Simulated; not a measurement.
## Rh(111) / 1 × (1 Pt(111), 1 Rh(111)) / Rh(111): do interface resistances add?

Wanted: transmission through repeats of Rh(111) / 1 × (1 Pt(111), 1 Rh(111)) / Rh(111).

Main program and level: unnamed code; plane-wave DFT, PBE, PAW files; ballistic transport by layer matching (Landauer), zero bias.

## 1. The starting structure

The cell holds 9 atoms: 8 Rh and 1 Pt. Cell: a = 2.689 Å, b = 2.689 Å, c = 19.974 Å, α = 90.0°, β = 90.0°, γ = 120.0°. It derives from Rh and Pt. Regions: lead, 8 atoms (8 Rh); films, 1 atom (1 Pt). The structure is stacked along c, and the current runs across the ab planes.

As a file:

```cif
data_structure
_symmetry_space_group_name_H-M 'P 1'
_symmetry_Int_Tables_number 1
_cell_length_a 2.6892
_cell_length_b 2.6892
_cell_length_c 19.9736
_cell_angle_alpha 90.000
_cell_angle_beta 90.000
_cell_angle_gamma 120.000
_cell_volume 125.09
loop_
_atom_site_label
_atom_site_type_symbol
_atom_site_fract_x
_atom_site_fract_y
_atom_site_fract_z
_atom_site_occupancy
Rh1 Rh 0.00000 0.00000 0.05497 1
Rh2 Rh 0.33333 0.66667 0.16490 1
Rh3 Rh 0.66667 0.33333 0.27483 1
Rh4 Rh 0.00000 0.00000 0.38476 1
Pt5 Pt 0.33333 0.66667 0.50000 1
Rh6 Rh 0.66667 0.33333 0.61524 1
Rh7 Rh 0.00000 0.00000 0.72517 1
Rh8 Rh 0.33333 0.66667 0.83510 1
Rh9 Rh 0.66667 0.33333 0.94503 1
```

## 2. With 1 film

The film is laid into the lead at the lead's in-plane lattice, and the cell closes on the lead's own image. The mesh across the current, 32×32, is finer than the density's, because channels open and close sharply across the zone. Energies from -1 to 1 eV in steps of 0.036 eV cover the slope of the Fermi function at 300 K, so the program can form a conductance.

input.yaml

```yaml
crystal:
  lattice:
    - [2.6891977995, 0.0, 0.0]
    - [-1.3445988998, 2.3289136102, 0.0]
    - [0.0, 0.0, 19.9735653556]
  atoms:
    - { symbol: Rh, position: [0.0, 0.0, 0.0549656701] }
    - { symbol: Rh, position: [0.3333333333, 0.6666666667, 0.1648970103] }
    - { symbol: Rh, position: [0.6666666667, 0.3333333333, 0.2748283506] }
    - { symbol: Rh, position: [0.0, 0.0, 0.3847596908] }
    - { symbol: Pt, position: [0.3333333333, 0.6666666667, 0.5] }
    - { symbol: Rh, position: [0.6666666667, 0.3333333333, 0.6152403092] }
    - { symbol: Rh, position: [0.0, 0.0, 0.7251716494] }
    - { symbol: Rh, position: [0.3333333333, 0.6666666667, 0.8351029897] }
    - { symbol: Rh, position: [0.6666666667, 0.3333333333, 0.9450343299] }
kpoints:
  mp_grid: { grid: [16, 16, 2] }
hamiltonian:
  xc: pbe
scf:
  occupations: { method: fermi_dirac, width: 0.1 }
output:
  transmission: { leads: [[0, 1]], kmesh: [32, 32], e_range: [-1.0, 1.0], de: 0.036 }
  write_potential: true
  write_density: true
  volumetric_format: npy
  elf: true
```

Launch:

```console
$ dft run input.yaml --threads 4 --pin off --max-ram 8192MiB --backend cpu --events-out ev --progress --plain --runs-dir out
```

Numbers of over 12 decimals in the logs are rounded to 6 here.

The program printed:

```text
Engine: dft, aarch64-unknown-linux-gnu
Pseudopotentials: kind: paw
Pseudopotential: Rh, paw, valence charge 17, recommended cutoff 420 eV (normal), Rh.paw
Pseudopotential: Pt, paw, valence charge 18, recommended cutoff 420 eV (normal), Pt.paw
Functional definition: PBE
  parameter kappa = 0.804
  parameter beta = 0.066725
  exchange = pbe_x(kappa = kappa, mu = beta*pi^2/3)
  correlation = pbe_c(beta = beta)
Crystal: 9 atoms, lattice volume = 125.093 Å³
Basis set: ecut = 420 eV, 2485 PW (Γ)
Bands: 93, of which v1, the nominal top of the filled ones, is band 77 counted from 1 (76 counted from 0)
Symmetry: 12 space group operations
Space group: P-3m1 (ITA 164), of the structure as read, at distance tolerance 5.0e-5 Å
k-points: 60 of 512
Non-local potential: Rh, projectors of the file, l = 0: 3, l = 1: 2, l = 2: 2, l = 3: 1
Non-local potential: Pt, projectors of the file, l = 0: 3, l = 1: 2, l = 2: 2, l = 3: 1
PAW form: soft (Blöchl's): semilocal exchange-correlation on the pseudo side does not see the compensation charge
PAW one-centre angular grid: Rh, 590 points (default); XC on 64 Gauss nodes
PAW one-centre angular grid: Pt, 590 points (default); XC on 64 Gauss nodes
Initial density: superposition of atomic densities (neutral atoms: chi_scale 0, normalization atom), corrected by the library's trained network
Initial wavefunctions: pseudopotential atomic-orbital guess
Functional: x = pbe(κ = 0.804, μ = 0.219515), c = pbe(β = 0.066725)
SCF iter   1: F=—  HF=-63746.273328 eV  |F-HF|=—  |Δ(HF+E_count)|=         —  Δρ=5.39e-3  dr2=3.67e-1  ethr=1.77e-3  ⟨swp⟩=5.6  Hψ=18235  notcnv=0  defer=96
preconditioner: auto → Kerker (q_TF=auto, 2.824 Å⁻¹)  [metal: Δε(μ)=0.003 eV  Ē_g=6.860 eV  σ=0.100 eV  W_gap=0.01  n_scr=46 (ndim 8)  ℏωp=30.1 eV  f_vac=0.000  D(μ)=12.52/eV (n_scr^D=152)]
SCF iter   2: F=—  HF=-63746.276089 eV  |F-HF|=—  |Δ(HF+E_count)|=   2.76e-3  Δρ=2.61e-3  dr2=1.15e-1  ethr=2.38e-4  ⟨swp⟩=1.1  Hψ=6424  notcnv=0  defer=111
SCF iter   3: F=—  HF=-63746.276126 eV  |F-HF|=—  |Δ(HF+E_count)|=   3.74e-5  Δρ=4.24e-4  dr2=6.84e-3  ethr=7.46e-5  ⟨swp⟩=1.0  Hψ=5431  notcnv=0  defer=111
SCF iter   4: F=—  HF=-63746.276007 eV  |F-HF|=—  |Δ(HF+E_count)|=   1.19e-4  Δρ=1.48e-4  dr2=4.06e-4  ethr=4.44e-6  ⟨swp⟩=1.0  Hψ=5431  notcnv=0  defer=111
SCF iter   5: F=—  HF=-63746.276007 eV  |F-HF|=—  |Δ(HF+E_count)|=   7.27e-7  Δρ=4.96e-5  dr2=2.09e-5  ethr=2.64e-7  ⟨swp⟩=1.0  Hψ=5431  notcnv=0  defer=111
SCF iter   6: F=—  HF=-63746.276001 eV  |F-HF|=—  |Δ(HF+E_count)|=   6.75e-6  Δρ=1.27e-5  dr2=4.92e-7  ethr=1.36e-8  ⟨swp⟩=1.0  Hψ=5431  notcnv=0  defer=111
SCF iter   7: F=-63746.276001 eV  HF=-63746.276001 eV  |F-HF|=3.84e-8  |Δ(HF+E_count)|=   3.14e-8  Δρ=3.86e-6  dr2=4.67e-8  ethr=6.49e-11  ⟨swp⟩=6.7  Hψ=12359  notcnv=0
SCF 1 converged in 7 iterations: F = -63746.276001 eV  dr2 = 4.67e-8
  greatest PAW one-centre occupation: 1.000 electrons in one spin orbital (limit 2), on the Pt atom at site 4 (counted from 0), in its partial waves of l = 0
transmission: 368 of 3672 steps passed
transmission: 736 of 3672 steps passed
[...]
transmission: 3672 of 3672 steps passed
SCF converged after 7 iterations
Free energy (F): -63746.276001 eV
Harris-Foulkes:  -63746.276001 eV  (|F-HF|=3.84e-8)
Internal energy: -63745.862921 eV  (E = F + TS)
E sigma→0 (E₀):  -63746.069461 eV
Entropy (-TS):   -0.413080 eV (-45.898 meV/atom)
Fermi energy:    22.524182 eV
--- Per-component energies (eV) ---
  E_band       = -809.889782
  E_kinetic    = 5227.345700
  E_local      = -13986.081521  (includes V_loc(G=0)·N_el)
  E_nonlocal   = 3036.298670
  E_hartree    = 4951.935248
  E_xc         = -2038.773731
  E_vxc        = -2533.867593  (∫ρ·V_xc dr)
  E_paw        = -38149.385184  (= ΣΔE_a)
  E_vpaw       = -2457.463705  (= ΣTr[D̂ρ^β])
  E_aug_tail   = 0.007033  (compensation charges beyond the density's cutoff)
  E_ewald      = -22787.209135
  E_smearing   = -0.413080  (= −TS)
  E_closure    = 0.000000  (closes the sum)
  Σ components = -63746.276001   (vs F -63746.276001, Δ=0.00e0)
--- Band table (eV; the first three rows and the last of 60) ---
  k-point 0: bands = [... 73 lower, 21.4510, 21.4973, 21.4973, 21.5231, 21.5231, 21.6061, 21.6061, 22.1622, ... 12 higher]
  k-point 1: bands = [... 73 lower, 21.4554, 21.4628, 21.4628, 21.5094, 21.5094, 21.5890, 21.7661, 21.7661, ... 12 higher]
  k-point 2: bands = [... 73 lower, 21.2831, 21.4085, 21.4643, 21.5137, 21.5761, 21.5975, 21.7712, 21.7989, ... 12 higher]
  k-point 59: bands = [... 73 lower, 22.3625, 22.5378, 22.6977, 22.7347, 22.7581, 22.8665, 22.8821, 23.0644, ... 12 higher]
--- Transmission ---
  basis      : 55 plane waves across, 36 finite elements along
  points     : 102, standing for a mesh of 32 x 32
  filling    : by the input's occupations and mesh, since the crystals that have channels conduct as metals do. If one of these is a semiconductor, that mesh has misplaced its level
  energies   : 56 from -1.000000 to 0.980000 eV about the Fermi level, 0.036000 eV apart; the leads are filled to 0.000000 eV, and channels, transmission and decay are at 0.008000 eV
  crystal 0  : Rh1, at the sites [0, 1], period 2.1957 Å, over 17.57 Å; its Hamiltonian steps by up to 9.3 meV
    offset         : up to 0.0000 Å between an atom of the period and one for which it stands
    filled         : 12.6 meV under the level at which it is neutral
    channels       : 1.792969e0 a spin
    conductance    : 2.2237e15 S/m² at 300 K; may be off by some 0.0 % by where its bands' edges are placed, 3.0 % from the k-mesh, 0.3 % from the distance to neutral
    slowest decay  : 0.0841 /Å at (0.4062, 0.1562)
  junction   : crystal 0 to crystal 0, 0.70 to 18.48 Å
    transmission   : 1.351753e0 a spin
    conductance    : 1.6687e15 S/m² at 300 K (1.6963e15 on every other point, 1.6612e15 on every other energy)
    error estimate : 0.4 % from the energy spacing and 0.0 % from band edges of the leads and from resonances (wavevectors taken as independent; lower de), 2.3 % from the k-mesh, 2.8 % from the steps of its leads' Hamiltonians or their offsets (lay more layers), 0.2 % from the distance to neutral
    resistance     : 1.4957e-4 Ω µm² beyond half of each lead's own
```

Elapsed: 2.1 min, on 4 threads of Arm Neoverse V1, shared host; peak memory 0.82 GiB; 7.5 min of CPU time.

In the SCF lines HF is the Harris–Foulkes energy and dr2 the Hartree energy of the density residual, in eV; the loop may stop once dr2 is under the threshold and the program's other checks hold. Hψ counts applications of the Hamiltonian.

This step gave:

```
free energy                                                                : -63746.2760 eV
energy at zero smearing                                                    : -63746.0695 eV
Fermi energy                                                               : 22.52 eV
cell area                                                                  : 6.263 Å²
step of the lead's potential                                               : 9.3 meV
ballistic conductance of the lead                                          : 2.22e15 S/m²
estimated errors of the lead's conductance                                 : 0, 3, 0.3 % (band edges, k-mesh, distance from neutral)
lead conductance per cell                                                  : 1.797 G₀
conductance of the junction                                                : 1.67e15 S/m²
junction conductance per cell                                              : 1.349 G₀
estimated errors of the junction's conductance                             : 0.4, 0, 2.3, 2.8, 0.2 % (energy step, band edges, k-mesh, leads' steps, distance from neutral)
area resistance that the stack adds (contact term taken off, spin by spin) : 0.1496 fΩ m²
```

Per spin. The transmission, zone mean by energy, zero at the Fermi level:

```tsv
energy (eV)	transmission, zone mean
-1.000	1.34
-0.928	1.35
-0.856	1.33
-0.784	1.32
-0.712	1.33
-0.676	1.33
-0.604	1.34
-0.532	1.33
-0.460	1.32
-0.388	1.31
-0.316	1.32
-0.244	1.32
-0.172	1.32
-0.100	1.33
-0.028	1.35
0.008	1.35
0.080	1.37
0.152	1.34
0.224	1.32
0.296	1.29
0.368	1.22
0.440	1.19
0.512	1.10
0.584	0.964
0.656	0.867
0.692	0.832
0.764	0.759
0.836	0.684
0.908	0.596
0.980	0.520
```

Per spin. The open channels, zone mean, lead by energy, zero at the Fermi level:

energy (eV), open channels, zone mean, lead and a bar from the least value:
```
   -1.000       1.80 ##########################
   -0.892       1.76 #########################
   -0.820       1.68 ########################
   -0.712       1.75 #########################
   -0.640       1.74 #########################
   -0.532       1.73 #########################
   -0.424       1.71 ########################
   -0.352       1.68 #######################
   -0.244       1.69 ########################
   -0.136       1.74 #########################
   -0.064       1.76 #########################
    0.008       1.79 ##########################
    0.044       1.83 ###########################
    0.116       1.83 ###########################
    0.224       1.90 #############################
    0.332       1.96 ##############################
    0.404       1.96 ##############################
    0.512       1.86 ############################
    0.620       1.47 ###################
    0.692       1.30 ###############
    0.800       1.02 ########
    0.872       0.93 ######
    0.980       0.65
```

Transmission over k1 and k2. At 0.0080 eV from the Fermi level.

Ten even steps from '_' (0.00) to '@' (2.69), each cell a mean:
```
##%%##++**==--------------**++**@@##**::::::--------------::..==
::++##**++**==------------++++**##**++..::__..--::::::::--____--
==++==++******++==******==++******++==**==----------::--==::----
----==++**##**++++********++++****##**++--------::--------::----
--------++++********++++++++**********++------------::----::----
--------++++++********++++++++********++++++----------::==::----
--------##**++++++******++++++********++++****==----------__::--
==------++**++++++++******++++******++++++++****--------==..__--
::++++++++++++++++++++++**++++++++++++++++++++++++==++++**....::
**++++++************++++++++++++++++++++++********++##**==++**##
@@%%%%++****++************++++++##++++++********************%%@@
####****++**##++**********++++++++++++++++****************++++**
::----::++****++++++++++++++++++++++++++++++++++++++++++++++++**
==--__::==------==**++++++++++****++++++****++++++++++**==----==
----..__----------++****++++++******++++++******++++++**##------
------::------------==**++++********++++++++********++****------
------::==::::------------++++********++++++++********++==------
------::::--::::----------++********++++++++++++++********++==--
==----::==------::------==**++****##**++++******==++##****++++++
::--____--::::::::--..__--::++****++**++--======--==++**++++**++
**--__..--------------....::**##@@**==**--------------++++**%%##
@@##==..==--------------==..**%%@@##++::==--------------++::**@@
```
Columns: k1 (b1) from -0.5 to 0.469; rows upwards: k2 (b2) from -0.5 to 0.469.

Open channels over k1 and k2. At 0.0080 eV from the Fermi level.

Ten even steps from '0' (0.00) to '9' (3.00), each cell a mean:
```
88768633333358669866323333333256
46766653333336667664301333333014
58669987689966989768633356466333
34469868669986868886433334464333
33337866667776666696333333366333
33338666666666666666663333334333
33339996666666666666898433333023
44338896666666666666689843344113
48556676666666666666667666668355
76669866666666677666666668876667
98869866666666699866666666698689
88666877666666668866666666679666
46648677666666666666666666677668
53226533579766666666666666977336
33103333369986666666666666999333
33323333334876666666666666779333
33336433333346866666666666686333
33334633333336977676899667679633
43336656433368689896699868899668
43104434431045667776444444777667
76413333333136679667433333367687
98635333333354699865633333347469
```
Columns: k1 (b1) from -0.5 to 0.469; rows upwards: k2 (b2) from -0.5 to 0.469.

Electrostatic potential energy in the ca plane at fractional y = 0.667, with atoms of Rh and Pt within 0.2 Å of it. With pseudopotentials it is smooth inside the atoms' cores, unlike the true potential.

Ten even steps from '0' (-56 eV) to '9' (25 eV), each cell a mean:
```
66799999999866799865799999999976689976689999
66799999999865799866799999999976689986689999
77899876899977899987899976789987789987789986
99998521489999999999999731369999999999999851
99998200169999999999999500048999999999999720
99998200169999999999999500048999999999999720
99998511489999999999999631269999999999999841
77899866799988899987899875689988899987789986
```
Columns run along c (16.0 Å, from fractional 0.04 to 0.84 of the cell; values clipped at the 3rd and 97th percentile), rows up along a (2.7 Å). Atoms in or near the plane, at fractional coordinates: Rh at (0.16, 0.33), Pt at (0.50, 0.33), Rh at (0.84, 0.33).

ELF in the ca plane at fractional y = 0.667, with atoms of Rh and Pt within 0.2 Å of it. It is the smooth field of the valence electrons, not physical close to the nuclei.

Ten even steps from '0' (0.19) to '9' (0.77), each cell a mean:
```
34200000000144201134200111110024311113420000
34200011000144201134200111110024311013410001
22100133100022100012101133311012200002200013
00010488511000000000001367631100000000001158
11111799830111000001111488851111000001110279
01111799830111000001111478851111000000110279
00011588611000000000011367741100000000001158
22100133200011100012101134321001100012100013
```
Columns run along c (16.0 Å, from fractional 0.04 to 0.84 of the cell), rows up along a (2.7 Å). Atoms in or near the plane, at fractional coordinates: Rh at (0.16, 0.33), Pt at (0.50, 0.33), Rh at (0.84, 0.33).

Valence density in the ca plane at fractional y = 0.667, with atoms of Rh and Pt within 0.2 Å of it. It is the smooth field of the valence electrons, not physical close to the nuclei.

Ten steps, logarithmic in the rise over the least value, from '0' (0 e/Å³) to '9' (12 e/Å³), each cell a mean:
```
55421122111355422355421123211245532245542112
55421122111355422355421123211245532245542112
44311355421244321244311355531134431134431235
22213688631122210122212578752122210012211368
11114799852111000011113699973111100001111489
11114799852111000011113699973111100001111489
22213688741122100122212578852112210012211368
44312355421234311244311356531134421134431245
```
Columns run along c (16.0 Å, from fractional 0.04 to 0.84 of the cell), rows up along a (2.7 Å). Atoms in or near the plane, at fractional coordinates: Rh at (0.16, 0.33), Pt at (0.50, 0.33), Rh at (0.84, 0.33).

The lead's potential steps by 9.3 meV from period to period, small in itself. The program estimates the junction's conductance to 2.3 % from the k-mesh, 0.2 % from the leads' distance from neutral and 2.8 % from their steps.

By hand: 1/G − 1/G_lead = 1/1.669 − 1/2.224 = 0.150 fΩ m² with G in 10¹⁵ S/m².

## 3. With 2 films, k-mesh 16×16×1, bilayers 2

The stack now holds 2 films; the k-mesh follows the cell, and the energies span -0.27 to 0.27 eV.

System of this step: Rh(111) / 2 × (1 Pt(111), 1 Rh(111)) / Rh(111). The cell holds 11 atoms: 9 Rh and 2 Pt. Its edges and angles: a = 2.689 Å, b = 2.689 Å, c = 24.626 Å, α = 86.9°, β = 93.1°, γ = 120.0°. It derives from Rh and Pt. Regions: lead, 8 atoms (8 Rh); films, 3 atoms (2 Pt and 1 Rh). The structure is stacked along c, and the current runs across the ab planes.

input.yaml

```yaml
crystal:
  lattice:
    - [2.6891977995, 0.0, 0.0]
    - [-1.3445988998, 2.3289136102, 0.0]
    - [-1.3445988998, 0.7763045367, 24.5770850498]
  atoms:
    - { symbol: Rh, position: [0.0148900273, 0.9851099727, 0.044670082] }
    - { symbol: Rh, position: [0.3780034153, 0.6219965847, 0.134010246] }
    - { symbol: Rh, position: [0.7411168033, 0.2588831967, 0.22335041] }
    - { symbol: Rh, position: [0.1042301913, 0.8957698087, 0.312690574] }
    - { symbol: Pt, position: [0.4687817623, 0.5312182377, 0.406345287] }
    - { symbol: Rh, position: [0.8333333333, 0.1666666667, 0.5] }
    - { symbol: Pt, position: [0.1978849043, 0.8021150957, 0.593654713] }
    - { symbol: Rh, position: [0.5624364753, 0.4375635247, 0.687309426] }
    - { symbol: Rh, position: [0.9255498633, 0.0744501367, 0.77664959] }
    - { symbol: Rh, position: [0.2886632513, 0.7113367487, 0.865989754] }
    - { symbol: Rh, position: [0.6517766393, 0.3482233607, 0.955329918] }
kpoints:
  mp_grid: { grid: [16, 16, 1] }
hamiltonian:
  xc: pbe
scf:
  occupations: { method: fermi_dirac, width: 0.1 }
output:
  transmission:
    leads: [[0, 1]]
    kmesh: [32, 32]
    e_range: [-0.27, 0.27]
    de: 0.036
  write_potential: true
  write_density: true
  volumetric_format: npy
```

The program printed:

```text
[...]
--- Transmission ---
  basis      : 55 plane waves across, 44 finite elements along
  points     : 273, standing for a mesh of 32 x 32
[...]
filled         : 10.2 meV under the level at which it is neutral
    channels       : 1.792969e0 a spin
[...]
slowest decay  : 0.0598 /Å at (0.4062, 0.1875)
  junction   : crystal 0 to crystal 0, 0.70 to 23.08 Å
    transmission   : 1.294441e0 a spin
[...]
resistance     : 1.7382e-4 Ω µm² beyond half of each lead's own
[key lines of the parts left out:]
SCF converged after 8 iterations
Free energy (F): -82672.161923 eV
Fermi energy:    22.612038 eV
```

Run time: 3.3 min. Hardware: 4 threads; peak memory 1.2 GiB; 11 min of CPU time.

This step gave:

| Item | Value |
| --- | --- |
| free energy | -82672.1619 eV |
| energy at zero smearing | -82671.8987 eV |
| Fermi energy | 22.61 eV |
| step of the lead's potential | 9 meV |
| estimated errors of the lead's conductance | 0, 3, 0.2 % (band edges, k-mesh, distance from neutral) |
| lead conductance per cell | 1.798 G₀ |
| conductance of the junction | 1.60e15 S/m² |
| junction conductance per cell | 1.297 G₀ |
| estimated errors of the junction's conductance | 0.6, 0.2, 2.2, 4.9, 0.2 % (energy step, band edges, k-mesh, leads' steps, distance from neutral) |
| area resistance that the stack adds (contact term taken off, spin by spin) | 0.1738 fΩ m² |

Per spin. Table of transmission, zone mean by energy, zero at the Fermi level:

```tsv
energy (eV)	transmission, zone mean
-0.270	1.30
-0.234	1.32
-0.198	1.35
-0.162	1.36
-0.126	1.34
-0.090	1.32
-0.054	1.30
-0.018	1.29
0.018	1.29
0.054	1.29
0.090	1.26
0.126	1.20
0.162	1.13
0.198	1.08
0.234	1.05
0.270	1.03
```

The conductance of the junction is 1.6e15 S/m², 3.9 % under the 1.7e15 S/m² of the last finished run, no more than the error estimates, leads' steps apart, of 2.3 and 2.2 % together.

(Part 1 of 2 ends here.)

[Logs are printed without paths, hosts, clocks, repeated set-up lines and the standing remarks that a program may print on its own settings, such as how far it seeks lower states.]

[Hosts, paths, dates, database ids (printed as entryN), source tags and the programs' standing remarks are cut or masked in the printed files.]
